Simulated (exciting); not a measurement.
# F K-edge absorption of ScF3, all-electron BSE, part 2 of 3

How far do the exchange and direct terms reshape the F K edge of ScF3?

exciting sodium; X-ray absorption, core-level Bethe-Salpeter equation, exchange and statically screened direct term, Tamm-Dancoff, all-electron LAPW+lo LDA.

So far. Step 3 (A richer basis for the empty states): Against the first ground state the total energy moves by -35 meV an atom and the gap by 0.00 eV.

## (4) Screening, kernels and BSE for F atom 2

The absorber has 2 Sc at 2.01 Å (linear, site symmetry 4/mmm).

input.xml reads:

```
<input>
  <title>ScF3</title>
  <structure speciespath="." autormt="false" epslat="1.0e-5">
    <crystal>
      <basevect>7.5824315874 0.0000000000 0.0000000000</basevect>
      <basevect>0.0000000000 7.5824315874 0.0000000000</basevect>
      <basevect>0.0000000000 0.0000000000 7.5824315874</basevect>
    </crystal>
    <species speciesfile="Sc.xml" rmt="2.132">
      <atom coord="0.0000000000 0.0000000000 0.0000000000"/>
    </species>
    <species speciesfile="F.xml" rmt="1.546">
      <atom coord="0.0000000000 0.0000000000 0.5000000000"/>
      <atom coord="0.0000000000 0.5000000000 0.0000000000"/>
      <atom coord="0.5000000000 0.0000000000 0.0000000000"/>
    </species>
  </structure>
  <groundstate do="skip" xctype="LDA_PW" ngridk="4 4 4" rgkmax="7" gmaxvr="14" nempty="8" swidth="0.001" maxscl="100" epsengy="1e-5"/>
  <xs xstype="BSE" ngridk="4 4 4" ngridq="4 4 4" vkloff="0.097 0.273 0.493" rgkmax="7" nempty="33" gqmax="3" lmaxapwwf="5" lmaxemat="2" broad="0.01654" tevout="true">
    <energywindow intv="23.554 25.171" points="439"/>
    <screening screentype="full" nempty="54"/>
    <BSE xas="true" xasspecies="2" xasatom="1" xasedge="K" bsetype="singlet" nstlxas="1 29"/>
    <qpointset>
      <qpoint>0 0 0</qpoint>
    </qpointset>
    <plan>
      <doonly task="xsgeneigvec"/>
      <doonly task="writepmatxs"/>
      <doonly task="scrgeneigvec"/>
      <doonly task="scrwritepmat"/>
      <doonly task="screen"/>
      <doonly task="scrcoulint"/>
      <doonly task="exccoulint"/>
    </plan>
  </xs>
</input>
```

input.xml for the last start (plan only) reads:

```
  <plan>
    <doonly task="bse"/>
  </plan>
```

Started as:

```console
OMP_NUM_THREADS=1 mpirun -n 2 exciting
OMP_NUM_THREADS=2 exciting
```

Numbers of over 12 decimals in the logs are rounded to 6 here.

The program printed:

```text
| EXCITING SODIUM started for task xsgeneigvec ( 301)                          =
One-shot GS runs for BSE calculations
One-shot GS runs for k+qmt/2 grids
Info(xsgeneigvec): Generating eigenvectors for Q-point      1
Info(xsgeneigvec): Generation of eigenvectors finished
| EXCITING SODIUM started for task writepmatxs ( 320)                          =
Info(writepmatxs): Momentum matrix elements finished
| EXCITING SODIUM started for task scrgeneigvec ( 401)                         =
One-shot GS runs for BSE calculations
One-shot GS runs for k+qmt/2 grids
Info(xsgeneigvec): Generating eigenvectors for Q-point      1
Using screening GS parameters.
Info(xsgeneigvec): Generation of eigenvectors finished
| EXCITING SODIUM started for task scrwritepmat ( 420)                         =
Info(writepmatxs): Momentum matrix elements finished
Info(scrwritepmat): Momentum matrix elements for screening finished
| EXCITING SODIUM started for task screen ( 430)                               =
Info(screenlauncher): Calculating screening for unshifted q-grid.
Info(screenlauncher): Number of q points:      10
Info(screenlauncher): lowest (partially)  unoccupied state:     17
Info(screenlauncher): highest (partially) occupied state  :     16
Info(screenlauncher): number of occupied states considered:   16
Info(screenlauncher): number of unoccupied states considered:   55
Info(screenlauncher): Starting loop over q-points
Info(screenlauncher): Screening for unshifted q-grid finished
Info(screenlauncher): Screening finished
| EXCITING SODIUM started for task scrcoulint ( 440)                           =
Info(scrcoulintlauncher): Setting up screened Coulomb interaction matrix W.
Info(scrcoulintlauncher): Using momentum transfer vectors from list :   1 to  1
Info(scrcoulintlauncher): Calculating screened Coulomb interaction matrix W
Info(scrcoulintlauncher): Momentum transfer list index: iqmt=  1
Info(scrcoulintlauncher): Momentum transfer: vqmtl=   0.000   0.000   0.000
Info(scrcoulintlauncher): Calculating RR block of W
Info(scrcoulint): Inspecting occupations...
Info(setranges_modxs): Number of non-reduced k-points:       64
Info(setranges_modxs): Number of states considered:       50
Info(setranges_modxs): Number of (partially) occupied states:        2
Info(setranges_modxs): Highest (partially) occupied states:       16
Info(setranges_modxs): Number of (partially) unoccupied states:       34
Info(setranges_modxs): Lowest (partially) unoccupied states:       17
Info(scrcoulint): Selecting transitions...
Info(select_transitions): Inspecting transitions in the  band interval:
  lowest occupied state:   1
  highest occupied state:   2
  lowest unoccupied state:  17
  highest unoccupied state:  45
  Opening gap with a scissor of:      0.000/H      0.000/eV
Info(select_transitions): Number of participating transitions:    3712
Info(scrcoulint): Size of file SCCLI will be about     0.104265 GB
Info(scrcoulint): Using q-grid
Info(scrcoulint): Number of reduced q-points:     10
Info(scrcoulint): Number of non-reduced q-points:     64
Info(scrcoulint): Calculating W(G1,G2,qr) fourier coefficients
Info(scrcoulint): Calculating W matrix elements
Info(scrcoulintlauncher): Screened coulomb interaction finished for iqmt=   1
| EXCITING SODIUM started for task exccoulint ( 441)                           =
Info(exccoulintlauncher): Setting up exchange interaction matrix V.
Info(exccoulintlauncher): Using momentum transfer vectors from list :   1 to  1
Info(exccoulintlauncher):Calculating exchange interaction matrix V
Info(exccoulintlauncher): Momentum transfer list index: iqmt=  1
Info(exccoulintlauncher): Momentum transfer: vqmtl=   0.000   0.000   0.000
Info(exccoulintlauncher): Calculating RR block of V
Info(exccoulint): Inspecting occupations...
Info(setranges_modxs): Number of non-reduced k-points:       64
Info(setranges_modxs): Number of states considered:       50
Info(setranges_modxs): Number of (partially) occupied states:        2
Info(setranges_modxs): Highest (partially) occupied states:       16
Info(setranges_modxs): Number of (partially) unoccupied states:       34
Info(setranges_modxs): Lowest (partially) unoccupied states:       17
Info(exccoulint): Selecting transitions...
Info(select_transitions): Inspecting transitions in the  band interval:
  lowest occupied state:   1
  highest occupied state:   2
  lowest unoccupied state:  17
  highest unoccupied state:  45
  Opening gap with a scissor of:      0.000/H      0.000/eV
Info(select_transitions): Number of participating transitions:    3712
Info(exccoulint): Size of file EXCLI will be about     0.104265 GB
Info(exccoulint): Generating plane wave matrix elements for momentum transfer iqmt=   1
  Timing (in seconds)	   :     692.856
Info(exccoulint): Generating V matrix elements
Info(exccoulint): Zeroing Coulomb potential at G+qmt index:  1
Info(exccoulintlauncher): Exchange interaction finished for iqmt=   1
| EXCITING SODIUM started for task bse ( 445)                                  =
Info(bselauncher): Init time:    0.658644
Info(bselauncher): Setting up and diagonalizing BSE Hamiltonian.
Info(bselauncher): Using momentum transfer vectors from list :   1 to  1
Info(bselauncher): Distributing qmt-points over   1 processes.
Info(bselauncher): BSE type: singlet
Info(bselauncher): Momentum transfer list index: iqmt=  1
Info(bselauncher): Momentum transfer: vqmtl=   0.000   0.000   0.000
Info(bse): Inspecting occupations...
Info(setranges_modxs): Number of non-reduced k-points:       64
Info(setranges_modxs): Number of states considered:       50
Info(setranges_modxs): Number of (partially) occupied states:        2
Info(setranges_modxs): Highest (partially) occupied states:       16
Info(setranges_modxs): Number of (partially) unoccupied states:       34
Info(setranges_modxs): Lowest (partially) unoccupied states:       17
Info(select_transitions): Inspecting transitions in the  band interval:
  lowest occupied state:   1
  highest occupied state:   2
  lowest unoccupied state:  17
  highest unoccupied state:  45
  Opening gap with a scissor of:      0.000/H      0.000/eV
Info(select_transitions): Number of participating transitions:    3712
Info(bse): Selecting transitions...
Info(bse):bsegap (eV):   652.999153
Info(bse): Assembling BSE matrix
  RR/RA blocks of global BSE-Hamiltonian:
  Size of the Hamiltonian:    3712
  Number of k-points:      64
  Distributing matrix to   1 processes
  Local matrix shape   3712 x  3712
Info(bse): max local RAM needed for BSE matrices ~     0.205322 GB
Info(setup_bse_block): Setting up RR part of hamiltonian
Info(setup_bse_block): Singlet spin state
Info(bse): Diagonalizing RR Hamiltonian (TDA)
Info(bse): Invoking Lapack routine ZHEEVR
      3712 eigen solutions found in the interval:
         i1=       1 i2=    3712
Info(bse): Writing excition energies and oscillator strengths to text file.
Info(makespectrum_dist): Making spectrum using formula for coupling with time reversed AR basis.
Info(makespectrum_dist): Using formalism for vanishing momentum transfer.
Info(writederived): Writing quantities derived from the macroscopic dielectric function.
Info(bselauncher): Spectrum finished for iqmt=  1
Info(bselauncher): All done for BSE type singlet
```

The job ended after 28 min (2 MPI ranks of Arm Neoverse V1, shared host).

Wall time by task: xsgeneigvec 24 s, writepmatxs 9.7 s, scrgeneigvec 24 s, scrwritepmat 5.5 s, screen 3.7 min, scrcoulint 11 min, exccoulint 12 min, bse 49 s.

The F K spectrum of F atom 2 (energy from the Kohn–Sham onset, core level to the lowest empty state found on the meshes used, 652.95 eV; the ground-state mesh sets it, and the shifted mesh has its lowest transition 0.05 eV above it; Im ε scaled to the maximum of the singlet run; cut below the end of the band set):

```
E (eV)  Im ε
  -6.5  0.02
  -6.0  0.03
  -5.5  0.04
  -5.0  0.05
  -4.5  0.07
  -4.0  0.12
  -3.5  0.23
  -3.0  0.62
  -2.5  0.93
  -2.0  0.41
  -1.5  0.31
  -1.0  0.55
  -0.5  0.80
   0.0  0.37
   0.5  0.28
   1.0  0.39
   1.5  0.42
   2.0  0.40
   2.5  0.38
   3.0  0.29
   3.5  0.26
   4.0  0.31
   4.5  0.45
   5.0  0.43
   5.5  0.42
   6.0  0.40
   6.5  0.44
   7.0  0.57
   7.5  0.49
   8.0  0.39
   8.5  0.34
   9.0  0.37
   9.5  0.33
  10.0  0.24
  10.5  0.19
  11.0  0.17
  11.5  0.15
  12.0  0.15
  12.5  0.14
  13.0  0.14
  13.5  0.20
  14.0  0.22
  14.5  0.16
  15.0  0.15
  15.5  0.17
  16.0  0.19
  16.5  0.24
  17.0  0.33
  17.5  0.29
  18.0  0.21
  18.5  0.18
  19.0  0.13
  19.5  0.11
  20.0  0.10
  20.5  0.09
  21.0  0.08
  21.5  0.08
  22.0  0.08
  22.5  0.07
  23.0  0.07
  23.5  0.08
```

Maxima (height): -2.6 eV (1.00), -0.6 eV (0.84), 1.4 eV (0.42), 4.6 eV (0.46), 7.1 eV (0.58), 8.9 eV (0.37) and 17.2 eV (0.34); 1 lower ones aren't listed.

The Hamiltonian has 3712 rows. The lowest groups of eigenvalues and the brightest ones, on the scale above (the program counts from the shifted mesh's onset, 0.05 eV higher). Core spinors bring spin-forbidden partners, so dark means forbidden by spin or by symmetry, and the shifted mesh splits states that symmetry would keep together:

```
energy (eV)  states within 10 meV  relative strength
     -2.704                     4               dark
     -2.656                     2               dark
     -2.634                     2               1.00
     -2.201                     2               dark
     -2.177                     2               dark
     -1.112                     2               dark
     -0.609                     1               0.75
      4.505                     2               0.15
      5.593                     2              0.087
      7.020                     2              0.079
      7.156                     2              0.076
      7.179                     3              0.092
```

## (5) Independent particles

Changes to input.xml since step 4:

```diff
@@ -21,3 +21,3 @@
     <screening screentype="full" nempty="54"/>
-    <BSE xas="true" xasspecies="2" xasatom="1" xasedge="K" bsetype="singlet" nstlxas="1 29"/>
+    <BSE xas="true" xasspecies="2" xasatom="1" xasedge="K" bsetype="IP" nstlxas="1 29"/>
     <qpointset>
@@ -26,9 +26,3 @@
     <plan>
-      <doonly task="xsgeneigvec"/>
-      <doonly task="writepmatxs"/>
-      <doonly task="scrgeneigvec"/>
-      <doonly task="scrwritepmat"/>
-      <doonly task="screen"/>
-      <doonly task="scrcoulint"/>
-      <doonly task="exccoulint"/>
+      <doonly task="bse"/>
     </plan>
```

Started as:

```console
OMP_NUM_THREADS=2 exciting
```

The program printed:

```text
| EXCITING SODIUM started for task bse ( 445)                                  =
Info(bselauncher): Init time:    0.652084
Info(bselauncher): Setting up and diagonalizing BSE Hamiltonian.
Info(bselauncher): Using momentum transfer vectors from list :   1 to  1
Info(bselauncher): Distributing qmt-points over   1 processes.
Info(bselauncher): BSE type: IP
Info(bselauncher): Momentum transfer list index: iqmt=  1
Info(bselauncher): Momentum transfer: vqmtl=   0.000   0.000   0.000
Info(bse): Inspecting occupations...
Info(setranges_modxs): Number of non-reduced k-points:       64
[...]
highest unoccupied state:  45
  Opening gap with a scissor of:      0.000/H      0.000/eV
Info(select_transitions): Number of participating transitions:    3712
Info(bse): Selecting transitions...
Info(bse):bsegap (eV):   652.999153
Info(bse): IP requested, nothing much to do
Info(bse): Writing excition energies and oscillator strengths to text file.
Info(makespectrum_dist): Making spectrum using formula for coupling with time reversed AR basis.
Info(makespectrum_dist): Using formalism for vanishing momentum transfer.
Info(writederived): Writing quantities derived from the macroscopic dielectric function.
Info(bselauncher): Spectrum finished for iqmt=  1
Info(bselauncher): All done for BSE type IP
```

Elapsed: 1.5 s, on 2 threads.

Maxima (height): 1.1 eV (0.55), 4.1 eV (0.52), 6.8 eV (0.29), 11.4 eV (0.61) and 20.1 eV (0.45); 1 lower ones aren't listed. Against the singlet run the r.m.s. difference is 79 %. Moving the earlier curve by +3.9 eV leaves 39 %. The highest maximum lies at 11.4 eV (0.61), against -2.6 eV (1.00).

## (6) Exchange alone

Changes to input.xml since step 5:

```diff
@@ -21,3 +21,3 @@
     <screening screentype="full" nempty="54"/>
-    <BSE xas="true" xasspecies="2" xasatom="1" xasedge="K" bsetype="IP" nstlxas="1 29"/>
+    <BSE xas="true" xasspecies="2" xasatom="1" xasedge="K" bsetype="RPA" nstlxas="1 29"/>
     <qpointset>
```

Started as:

```console
OMP_NUM_THREADS=2 exciting
```

The program printed:

```text
| EXCITING SODIUM started for task bse ( 445)                                  =
Info(bselauncher): Init time:    0.658723
Info(bselauncher): Setting up and diagonalizing BSE Hamiltonian.
Info(bselauncher): Using momentum transfer vectors from list :   1 to  1
Info(bselauncher): Distributing qmt-points over   1 processes.
Info(bselauncher): BSE type: RPA
Info(bselauncher): Momentum transfer list index: iqmt=  1
Info(bselauncher): Momentum transfer: vqmtl=   0.000   0.000   0.000
Info(bse): Inspecting occupations...
Info(setranges_modxs): Number of non-reduced k-points:       64
[...]
Info(setup_bse_block): Setting up RR part of hamiltonian
Info(setup_bse_block): Using RPA approximation
Info(bse): Diagonalizing RR Hamiltonian (TDA)
Info(bse): Invoking Lapack routine ZHEEVR
      3712 eigen solutions found in the interval:
         i1=       1 i2=    3712
Info(bse): Writing excition energies and oscillator strengths to text file.
Info(makespectrum_dist): Making spectrum using formula for coupling with time reversed AR basis.
Info(makespectrum_dist): Using formalism for vanishing momentum transfer.
Info(writederived): Writing quantities derived from the macroscopic dielectric function.
Info(bselauncher): Spectrum finished for iqmt=  1
Info(bselauncher): All done for BSE type RPA
```

It took 46 s on 2 threads.

Maxima (height): 1.1 eV (0.54), 4.1 eV (0.52), 6.8 eV (0.29), 11.4 eV (0.61) and 20.1 eV (0.46); 1 lower ones aren't listed. The spectrum differs from the independent-particle run by 2 % r.m.s.

## (7) Local-field cutoff

Changed against the first singlet run: cutoff of the kernels (bohr⁻¹) from 3 to 1.5.

Changes to input.xml since step 6:

```diff
@@ -18,6 +18,6 @@
   <groundstate do="skip" xctype="LDA_PW" ngridk="4 4 4" rgkmax="7" gmaxvr="14" nempty="8" swidth="0.001" maxscl="100" epsengy="1e-5"/>
-  <xs xstype="BSE" ngridk="4 4 4" ngridq="4 4 4" vkloff="0.097 0.273 0.493" rgkmax="7" nempty="33" gqmax="3" lmaxapwwf="5" lmaxemat="2" broad="0.01654" tevout="true">
+  <xs xstype="BSE" ngridk="4 4 4" ngridq="4 4 4" vkloff="0.097 0.273 0.493" rgkmax="7" nempty="33" gqmax="1.5" lmaxapwwf="5" lmaxemat="2" broad="0.01654" tevout="true">
     <energywindow intv="23.554 25.171" points="439"/>
     <screening screentype="full" nempty="54"/>
-    <BSE xas="true" xasspecies="2" xasatom="1" xasedge="K" bsetype="RPA" nstlxas="1 29"/>
+    <BSE xas="true" xasspecies="2" xasatom="1" xasedge="K" bsetype="singlet" nstlxas="1 29"/>
     <qpointset>
@@ -26,3 +26,6 @@
     <plan>
-      <doonly task="bse"/>
+      <doonly task="xsgeneigvec"/>
+      <doonly task="screen"/>
+      <doonly task="scrcoulint"/>
+      <doonly task="exccoulint"/>
     </plan>
```

input.xml for the last start (plan only) reads:

```
  <plan>
    <doonly task="bse"/>
  </plan>
```

Started as:

```console
OMP_NUM_THREADS=1 mpirun -n 2 exciting
OMP_NUM_THREADS=2 exciting
```

The program printed:

```text
| EXCITING SODIUM started for task xsgeneigvec ( 301)                          =
One-shot GS runs for BSE calculations
One-shot GS runs for k+qmt/2 grids
Info(xsgeneigvec): Generating eigenvectors for Q-point      1
Info(xsgeneigvec): Generation of eigenvectors finished
| EXCITING SODIUM started for task screen ( 430)                               =
Info(screenlauncher): Calculating screening for unshifted q-grid.
Info(screenlauncher): Number of q points:      10
Info(screenlauncher): lowest (partially)  unoccupied state:     17
[...]
Info(setup_bse_block): Setting up RR part of hamiltonian
Info(setup_bse_block): Singlet spin state
Info(bse): Diagonalizing RR Hamiltonian (TDA)
Info(bse): Invoking Lapack routine ZHEEVR
      3712 eigen solutions found in the interval:
         i1=       1 i2=    3712
Info(bse): Writing excition energies and oscillator strengths to text file.
Info(makespectrum_dist): Making spectrum using formula for coupling with time reversed AR basis.
Info(makespectrum_dist): Using formalism for vanishing momentum transfer.
Info(writederived): Writing quantities derived from the macroscopic dielectric function.
Info(bselauncher): Spectrum finished for iqmt=  1
Info(bselauncher): All done for BSE type singlet
```

Run time: 9.8 min. Hardware: 2 MPI ranks.

These settings are cheaper. The spectrum differs from the singlet run by 16 % r.m.s. Moving the earlier curve by +0.2 eV leaves 8 %. The first bright state moves from -2.63 to -2.48 eV. The kernels miss the short-range part of the Coulomb interaction, its components above their cutoff.

```
E (eV)  first run  this run
  -6.0       0.03      0.03
  -5.0       0.05      0.04
  -4.0       0.12      0.09
  -3.0       0.62      0.43
  -2.0       0.41      0.51
  -1.0       0.55      0.37
   0.0       0.37      0.52
   1.0       0.39      0.38
   2.0       0.40      0.42
   3.0       0.29      0.30
   4.0       0.31      0.31
   5.0       0.43      0.46
   6.0       0.40      0.42
   7.0       0.57      0.60
   8.0       0.39      0.42
   9.0       0.37      0.37
  10.0       0.24      0.24
  11.0       0.17      0.17
  12.0       0.15      0.15
  13.0       0.14      0.14
  14.0       0.22      0.22
  15.0       0.15      0.15
  16.0       0.19      0.19
  17.0       0.33      0.32
  18.0       0.21      0.21
  19.0       0.13      0.13
  20.0       0.10      0.10
  21.0       0.08      0.08
  22.0       0.08      0.08
  23.0       0.07      0.07
```

(Part 2 of 3 ends here.)

[Banner, clock and machine lines of the logs are left out without a mark of their own.]

[Logs are printed without paths, hosts, clocks, repeated set-up lines and the standing remarks that a program may print on its own settings, such as how far it seeks lower states.]

[Hosts, paths, dates, database ids (printed as entryN), source tags and the programs' standing remarks are cut or masked in the printed files.]
